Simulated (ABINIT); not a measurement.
# MgInH3 (Pm-3m): zone-centre phonons, part 4 of 4

Aim: the zone-centre modes of MgInH3 (Pm-3m).

ABINIT 10.8.3; DFT LDA, scalar-relativistic, plane waves, HGH norm-conserving pseudopotentials.

So far. Step 7 (Linear response at Γ): The acoustic modes at Γ come out as far as 1.1 cm⁻¹ from zero, where they should vanish, a small numerical error. The lowest optical mode is imaginary, 227i cm⁻¹, an instability at this level and on this k mesh. Step 8 (Modes with the sum rule): The rule moves no optical mode by more than 0.1 cm⁻¹. The relaxed cell has a = 3.857 Å (conventional setting).

The structure was built from a prototype and need not be the compound's stable phase.

## 9. Sum rules set otherwise (asr 0)

Without the rule the raw error of the acoustic modes shows.

Contents of anaddb.abi:

```
ddb_filepath "gamma_DDB"
output_file "anaddb.abo"
outdata_prefix "anaddb"
asr 0
chneut 0
enunit 2
eivec 1
nph1l 1
qph1l 0.0 0.0 0.0 1.0
```

Contents of mrgddb.in:

```
gamma_DDB
merged
2
dfpt_gammao_DDB
gso_DDB
```

Launch:

```bash
mrgddb < mrgddb.in > mrgddb.log
OMP_NUM_THREADS=1 anaddb anaddb.abi > anaddb.log
```

anaddb.abo, the main output file:

```text
-outvars_anaddb: echo values of input variables ----------------------

 Miscellaneous information :
      enunit         2
       eivec         1
      chneut         0
 First list of wavevector (reduced coord.) :
       nph1l         1
       qph1l
                     0.00000000E+00  0.00000000E+00  0.00000000E+00    1.000E+00

================================================================================

 read the DDB information and perform some checks

  ==== Info on the Cryst% object ====
 Real(R)+Recip(G) space primitive vectors, cartesian coordinates (Bohr,Bohr^-1):
 R(1)=  7.2881748  0.0000000  0.0000000  G(1)=  0.1372086  0.0000000  0.0000000
 R(2)=  0.0000000  7.2881748  0.0000000  G(2)=  0.0000000  0.1372086  0.0000000
 R(3)=  0.0000000  0.0000000  7.2881748  G(3)=  0.0000000  0.0000000  0.1372086
 Unit cell volume ucvol=  3.8712957E+02 bohr^3
 Angles (23,13,12)=  9.00000000E+01  9.00000000E+01  9.00000000E+01 degrees
 Time-reversal symmetry is present
 Reduced atomic positions [iatom, xred, symbol]:
    1)    0.0000000  0.0000000  0.0000000  In
    2)    0.5000000  0.5000000  0.5000000  Mg
    3)    0.5000000  0.5000000  0.0000000   H
    4)    0.5000000  0.0000000  0.5000000   H
    5)    0.0000000  0.5000000  0.5000000   H

 DDB file with 3 blocks has been read.

================================================================================

 Treat the first list of vectors

  Phonon wavevector (reduced coordinates) :  0.00000  0.00000  0.00000
 Phonon energies in Hartree :
  -1.036278E-03 -1.036278E-03 -1.036278E-03 -5.171800E-06 -5.171800E-06
  -5.171799E-06  1.005292E-03  1.005292E-03  1.005292E-03  2.122999E-03
   2.122999E-03  2.122999E-03  5.898775E-03  5.898775E-03  5.898775E-03
 Phonon energies in meV     :
- -2.819857E+01 -2.819857E+01 -2.819857E+01 -1.407319E-01 -1.407318E-01
- -1.407318E-01  2.735539E+01  2.735539E+01  2.735539E+01  5.776974E+01
-  5.776974E+01  5.776974E+01  1.605138E+02  1.605138E+02  1.605138E+02
 Phonon frequencies in cm-1    :
- -2.274368E+02 -2.274368E+02 -2.274368E+02 -1.135079E+00 -1.135079E+00
- -1.135079E+00  2.206361E+02  2.206361E+02  2.206361E+02  4.659443E+02
-  4.659443E+02  4.659443E+02  1.294631E+03  1.294631E+03  1.294631E+03
 Phonon frequencies in Thz     :
- -6.818383E+00 -6.818383E+00 -6.818383E+00 -3.402881E-02 -3.402881E-02
- -3.402880E-02  6.614503E+00  6.614503E+00  6.614503E+00  1.396866E+01
-  1.396866E+01  1.396866E+01  3.881207E+01  3.881207E+01  3.881207E+01
 Phonon energies in Kelvin  :
- -3.272308E+02 -3.272308E+02 -3.272308E+02 -1.633125E+00 -1.633125E+00
- -1.633125E+00  3.174461E+02  3.174461E+02  3.174461E+02  6.703900E+02
-  6.703900E+02  6.703900E+02  1.862686E+03  1.862686E+03  1.862686E+03

 Eigendisplacements
 (will be given, for each mode : in cartesian coordinates
   for each atom the real part of the displacement vector,
   then the imaginary part of the displacement vector - absolute values smaller than 1.0d-7 are set to zero)
  Mode number    1   Energy   -1.036278E-03
 Attention : low frequency mode.
   (Could be unstable or acoustic mode)
-  1  0.00000000E+00 -1.00723928E-07  6.48174223E-04
-     0.00000000E+00  0.00000000E+00  0.00000000E+00
-  2  0.00000000E+00  2.61606409E-07 -1.68347813E-03
-     0.00000000E+00  0.00000000E+00  0.00000000E+00
-  3 -3.26672286E-07  2.21141270E-06 -4.79879891E-03
-     0.00000000E+00  0.00000000E+00  0.00000000E+00
-  4 -3.26672286E-07  7.45715983E-07 -1.42307864E-02
-     0.00000000E+00  0.00000000E+00  0.00000000E+00
-  5 -1.10157975E-07  2.21141270E-06 -1.42307864E-02
-     0.00000000E+00  0.00000000E+00  0.00000000E+00
  Mode number    2   Energy   -1.036278E-03
 Attention : low frequency mode.
   (Could be unstable or acoustic mode)
-  1  1.68418324E-07 -6.48174201E-04 -1.00727791E-07
-     0.00000000E+00  0.00000000E+00  0.00000000E+00
-  2 -4.37426475E-07  1.68347808E-03  2.61616441E-07
-     0.00000000E+00  0.00000000E+00  0.00000000E+00
-  3 -3.69765583E-06  1.42307859E-02  7.45744580E-07
-     0.00000000E+00  0.00000000E+00  0.00000000E+00
-  4 -3.69765583E-06  4.79879875E-03  2.21149751E-06
-     0.00000000E+00  0.00000000E+00  0.00000000E+00
-  5 -1.24689573E-06  1.42307859E-02  2.21149751E-06
-     0.00000000E+00  0.00000000E+00  0.00000000E+00
  Mode number    3   Energy   -1.036278E-03
 Attention : low frequency mode.
   (Could be unstable or acoustic mode)
-  1  6.48174209E-04  1.68420634E-07  0.00000000E+00
-     0.00000000E+00  0.00000000E+00  0.00000000E+00
-  2 -1.68347810E-03 -4.37432475E-07  0.00000000E+00
-     0.00000000E+00  0.00000000E+00  0.00000000E+00
-  3 -1.42307861E-02 -3.69770655E-06  1.09964207E-07
-     0.00000000E+00  0.00000000E+00  0.00000000E+00
-  4 -1.42307861E-02 -1.24691283E-06  3.26097668E-07
-     0.00000000E+00  0.00000000E+00  0.00000000E+00
-  5 -4.79879881E-03 -3.69770655E-06  3.26097668E-07
-     0.00000000E+00  0.00000000E+00  0.00000000E+00
  Mode number    4   Energy   -5.171800E-06
 Attention : low frequency mode.
   (Could be unstable or acoustic mode)
-  1  0.00000000E+00  0.00000000E+00  1.96452032E-03
-     0.00000000E+00  0.00000000E+00  0.00000000E+00
-  2  0.00000000E+00  0.00000000E+00  1.96439311E-03
-     0.00000000E+00  0.00000000E+00  0.00000000E+00
-  3  0.00000000E+00  0.00000000E+00  1.96442754E-03
-     0.00000000E+00  0.00000000E+00  0.00000000E+00
-  4  0.00000000E+00  0.00000000E+00  1.96348265E-03
-     0.00000000E+00  0.00000000E+00  0.00000000E+00
-  5  0.00000000E+00  0.00000000E+00  1.96348265E-03
-     0.00000000E+00  0.00000000E+00  0.00000000E+00
  Mode number    5   Energy   -5.171800E-06
 Attention : low frequency mode.
   (Could be unstable or acoustic mode)
-  1  4.72397564E-07  1.96452026E-03  0.00000000E+00
-     0.00000000E+00  0.00000000E+00  0.00000000E+00
-  2  4.72366976E-07  1.96439306E-03  0.00000000E+00
-     0.00000000E+00  0.00000000E+00  0.00000000E+00
-  3  4.72148041E-07  1.96348259E-03  0.00000000E+00
-     0.00000000E+00  0.00000000E+00  0.00000000E+00
-  4  4.72148041E-07  1.96442749E-03  0.00000000E+00
-     0.00000000E+00  0.00000000E+00  0.00000000E+00
-  5  4.72375255E-07  1.96348259E-03  0.00000000E+00
-     0.00000000E+00  0.00000000E+00  0.00000000E+00
  Mode number    6   Energy   -5.171799E-06
 Attention : low frequency mode.
   (Could be unstable or acoustic mode)
-  1  1.96452026E-03 -4.72398424E-07  0.00000000E+00
-     0.00000000E+00  0.00000000E+00  0.00000000E+00
-  2  1.96439306E-03 -4.72367835E-07  0.00000000E+00
-     0.00000000E+00  0.00000000E+00  0.00000000E+00
-  3  1.96348259E-03 -4.72148900E-07  0.00000000E+00
-     0.00000000E+00  0.00000000E+00  0.00000000E+00
-  4  1.96348259E-03 -4.72376115E-07  0.00000000E+00
-     0.00000000E+00  0.00000000E+00  0.00000000E+00
-  5  1.96442749E-03 -4.72148900E-07  0.00000000E+00
-     0.00000000E+00  0.00000000E+00  0.00000000E+00
  Mode number    7   Energy    1.005292E-03
-  1  0.00000000E+00  0.00000000E+00  7.05735005E-04
-     0.00000000E+00  0.00000000E+00  0.00000000E+00
-  2 -1.16314538E-07  0.00000000E+00 -3.93481027E-03
-     0.00000000E+00  0.00000000E+00  0.00000000E+00
-  3  2.23000330E-07  0.00000000E+00 -5.97945708E-04
-     0.00000000E+00  0.00000000E+00  0.00000000E+00
-  4  2.23000330E-07  0.00000000E+00  7.54388925E-03
-     0.00000000E+00  0.00000000E+00  0.00000000E+00
-  5  0.00000000E+00  0.00000000E+00  7.54388925E-03
-     0.00000000E+00  0.00000000E+00  0.00000000E+00
  Mode number    8   Energy    1.005292E-03
-  1  0.00000000E+00 -7.05735005E-04  0.00000000E+00
-     0.00000000E+00  0.00000000E+00  0.00000000E+00
-  2  0.00000000E+00  3.93481027E-03  0.00000000E+00
-     0.00000000E+00  0.00000000E+00  0.00000000E+00
-  3  1.83335228E-07 -7.54388925E-03  0.00000000E+00
-     0.00000000E+00  0.00000000E+00  0.00000000E+00
-  4  1.83335228E-07  5.97945708E-04  0.00000000E+00
-     0.00000000E+00  0.00000000E+00  0.00000000E+00
-  5  0.00000000E+00 -7.54388925E-03  0.00000000E+00
-     0.00000000E+00  0.00000000E+00  0.00000000E+00
  Mode number    9   Energy    1.005292E-03
-  1  7.05735005E-04  0.00000000E+00  0.00000000E+00
-     0.00000000E+00  0.00000000E+00  0.00000000E+00
-  2 -3.93481027E-03  0.00000000E+00  1.16314725E-07
-     0.00000000E+00  0.00000000E+00  0.00000000E+00
-  3  7.54388925E-03  1.83334790E-07  0.00000000E+00
-     0.00000000E+00  0.00000000E+00  0.00000000E+00
-  4  7.54388925E-03  0.00000000E+00 -2.23000690E-07
-     0.00000000E+00  0.00000000E+00  0.00000000E+00
-  5 -5.97945708E-04  1.83334790E-07 -2.23000690E-07
-     0.00000000E+00  0.00000000E+00  0.00000000E+00
  Mode number   10   Energy    2.122999E-03
-  1  0.00000000E+00  0.00000000E+00  0.00000000E+00
-     0.00000000E+00  0.00000000E+00  0.00000000E+00
-  2  0.00000000E+00  0.00000000E+00  0.00000000E+00
-     0.00000000E+00  0.00000000E+00  0.00000000E+00
-  3  0.00000000E+00 -2.63887693E-06  0.00000000E+00
-     0.00000000E+00  0.00000000E+00  0.00000000E+00
-  4  0.00000000E+00  0.00000000E+00 -1.64963402E-02
-     0.00000000E+00  0.00000000E+00  0.00000000E+00
-  5  0.00000000E+00  2.63887693E-06  1.64963402E-02
-     0.00000000E+00  0.00000000E+00  0.00000000E+00
  Mode number   11   Energy    2.122999E-03
-  1  0.00000000E+00  0.00000000E+00  0.00000000E+00
-     0.00000000E+00  0.00000000E+00  0.00000000E+00
-  2  0.00000000E+00  0.00000000E+00  0.00000000E+00
-     0.00000000E+00  0.00000000E+00  0.00000000E+00
-  3  1.24918569E-06 -1.64963402E-02  0.00000000E+00
-     0.00000000E+00  0.00000000E+00  0.00000000E+00
-  4 -1.24918569E-06  0.00000000E+00  2.63887695E-06
-     0.00000000E+00  0.00000000E+00  0.00000000E+00
-  5  0.00000000E+00  1.64963402E-02 -2.63887695E-06
-     0.00000000E+00  0.00000000E+00  0.00000000E+00
  Mode number   12   Energy    2.122999E-03
-  1  0.00000000E+00  0.00000000E+00  0.00000000E+00
-     0.00000000E+00  0.00000000E+00  0.00000000E+00
-  2  0.00000000E+00  0.00000000E+00  0.00000000E+00
-     0.00000000E+00  0.00000000E+00  0.00000000E+00
-  3  1.64963404E-02  1.24918573E-06  0.00000000E+00
-     0.00000000E+00  0.00000000E+00  0.00000000E+00
-  4 -1.64963404E-02  0.00000000E+00  0.00000000E+00
-     0.00000000E+00  0.00000000E+00  0.00000000E+00
-  5  0.00000000E+00 -1.24918573E-06  0.00000000E+00
-     0.00000000E+00  0.00000000E+00  0.00000000E+00
  Mode number   13   Energy    5.898775E-03
-  1  0.00000000E+00  0.00000000E+00  1.43684482E-05
-     0.00000000E+00  0.00000000E+00  0.00000000E+00
-  2  0.00000000E+00  0.00000000E+00  6.28482162E-04
-     0.00000000E+00  0.00000000E+00  0.00000000E+00
-  3  0.00000000E+00  0.00000000E+00 -2.27379311E-02
-     0.00000000E+00  0.00000000E+00  0.00000000E+00
-  4  0.00000000E+00  0.00000000E+00  2.97463155E-03
-     0.00000000E+00  0.00000000E+00  0.00000000E+00
-  5  0.00000000E+00  0.00000000E+00  2.97463155E-03
-     0.00000000E+00  0.00000000E+00  0.00000000E+00
  Mode number   14   Energy    5.898775E-03
-  1  0.00000000E+00  1.43684472E-05  0.00000000E+00
-     0.00000000E+00  0.00000000E+00  0.00000000E+00
-  2  2.31063581E-07  6.28482119E-04  0.00000000E+00
-     0.00000000E+00  0.00000000E+00  0.00000000E+00
-  3  1.09363329E-06  2.97463135E-03  0.00000000E+00
-     0.00000000E+00  0.00000000E+00  0.00000000E+00
-  4  1.09363329E-06 -2.27379296E-02  0.00000000E+00
-     0.00000000E+00  0.00000000E+00  0.00000000E+00
-  5 -8.35967685E-06  2.97463135E-03  0.00000000E+00
-     0.00000000E+00  0.00000000E+00  0.00000000E+00
  Mode number   15   Energy    5.898775E-03
-  1  1.43684472E-05  0.00000000E+00  0.00000000E+00
-     0.00000000E+00  0.00000000E+00  0.00000000E+00
-  2  6.28482119E-04 -2.31063581E-07  0.00000000E+00
-     0.00000000E+00  0.00000000E+00  0.00000000E+00
-  3  2.97463135E-03 -1.09363329E-06  0.00000000E+00
-     0.00000000E+00  0.00000000E+00  0.00000000E+00
-  4  2.97463135E-03  8.35967685E-06  0.00000000E+00
-     0.00000000E+00  0.00000000E+00  0.00000000E+00
-  5 -2.27379296E-02 -1.09363329E-06  0.00000000E+00
-     0.00000000E+00  0.00000000E+00  0.00000000E+00

 Analysis of degeneracies and characters (maximum tolerance=1.00E-06 a.u.)
 For each vibration mode, or group of modes if degenerate,
 the characters are given for each symmetry operation (see the list in the log file).
 Symmetry characters of vibration mode #   1
       degenerate with vibration modes #   2 to    3
  3.0 -3.0 -1.0  1.0 -1.0  1.0 -1.0  1.0  1.0 -1.0 -1.0  1.0  1.0 -1.0 -1.0  1.0
 -0.0  0.0 -0.0  0.0  0.0 -0.0  0.0 -0.0  1.0 -1.0 -1.0  1.0 -1.0  1.0  1.0 -1.0
 -0.0  0.0  0.0 -0.0  0.0 -0.0 -0.0  0.0  1.0 -1.0  1.0 -1.0 -1.0  1.0 -1.0  1.0
 Symmetry characters of vibration mode #   4
       degenerate with vibration modes #   5 to    6
  3.0 -3.0 -1.0  1.0 -1.0  1.0 -1.0  1.0  1.0 -1.0 -1.0  1.0  1.0 -1.0 -1.0  1.0
 -0.0  0.0 -0.0  0.0  0.0 -0.0  0.0 -0.0  1.0 -1.0 -1.0  1.0 -1.0  1.0  1.0 -1.0
 -0.0  0.0  0.0 -0.0  0.0 -0.0 -0.0  0.0  1.0 -1.0  1.0 -1.0 -1.0  1.0 -1.0  1.0
 Symmetry characters of vibration mode #   7
       degenerate with vibration modes #   8 to    9
  3.0 -3.0 -1.0  1.0 -1.0  1.0 -1.0  1.0  1.0 -1.0 -1.0  1.0  1.0 -1.0 -1.0  1.0
 -0.0  0.0  0.0 -0.0 -0.0  0.0  0.0 -0.0  1.0 -1.0 -1.0  1.0 -1.0  1.0  1.0 -1.0
 -0.0  0.0 -0.0  0.0  0.0 -0.0  0.0 -0.0  1.0 -1.0  1.0 -1.0 -1.0  1.0 -1.0  1.0
 Symmetry characters of vibration mode #  10
       degenerate with vibration modes #  11 to   12
  3.0 -3.0 -1.0  1.0 -1.0  1.0 -1.0  1.0 -1.0  1.0  1.0 -1.0 -1.0  1.0  1.0 -1.0
 -0.0  0.0  0.0 -0.0 -0.0  0.0  0.0 -0.0 -1.0  1.0  1.0 -1.0  1.0 -1.0 -1.0  1.0
 -0.0  0.0 -0.0  0.0  0.0 -0.0  0.0 -0.0 -1.0  1.0 -1.0  1.0  1.0 -1.0  1.0 -1.0
 Symmetry characters of vibration mode #  13
       degenerate with vibration modes #  14 to   15
  3.0 -3.0 -1.0  1.0 -1.0  1.0 -1.0  1.0  1.0 -1.0 -1.0  1.0  1.0 -1.0 -1.0  1.0
 -0.0  0.0 -0.0  0.0  0.0 -0.0  0.0 -0.0  1.0 -1.0 -1.0  1.0 -1.0  1.0  1.0 -1.0
 -0.0  0.0  0.0 -0.0  0.0 -0.0 -0.0  0.0  1.0 -1.0  1.0 -1.0 -1.0  1.0 -1.0  1.0
-
```

The job ended after 0.52 s (1 thread of Arm Neoverse V1, shared host).

Zone-centre frequencies as printed; negative means imaginary. Modes:

| mode | frequency (cm⁻¹) |
| --- | --- |
| 1 | -227.4 |
| 2 | -227.4 |
| 3 | -227.4 |
| 4 | -1.14 |
| 5 | -1.14 |
| 6 | -1.14 |
| 7 | 220.6 |
| 8 | 220.6 |
| 9 | 220.6 |
| 10 | 465.9 |
| 11 | 465.9 |
| 12 | 465.9 |
| 13 | 1295 |
| 14 | 1295 |
| 15 | 1295 |

## 10. Outcome

```
space group after relaxation                                           : Pm-3m
volume per atom                                                        : 11.5 Å³
highest optical zone-centre mode (no LO-TO term)                       : 1295 cm⁻¹
lowest optical zone-centre mode                                        : -227.4 cm⁻¹
imaginary optical modes at the zone centre (no q mesh in this session) : yes
```

At the LDA level the optical modes of MgInH3 (Pm-3m) at the zone centre run from 227i to 1295 cm⁻¹, so the structure is a saddle point, with 3 modes beyond 10i cm⁻¹ there. The base run prints -0.53 GPa, mostly the error of a finite basis; the relaxation, with a smoothed and higher cutoff, had brought the cell to rest. These are harmonic frequencies at zero temperature: anharmonic shifts and linewidths and thermal expansion are left out. The HGH files keep few electrons and have no core correction, which is cheap but rough for In and Mg. In a metal the frequencies hang on the k mesh and the smearing, most of all near Kohn anomalies. The structure is a hypothetical one, built on a prototype.

[Host names and launcher messages were left out of these logs when they were recorded.]

[Logs are printed without paths, hosts, clocks, repeated set-up lines and the standing remarks that a program may print on its own settings, such as how far it seeks lower states.]

[Hosts, paths, dates, database ids (printed as entryN), source tags and the programs' standing remarks are cut or masked in the printed files.]
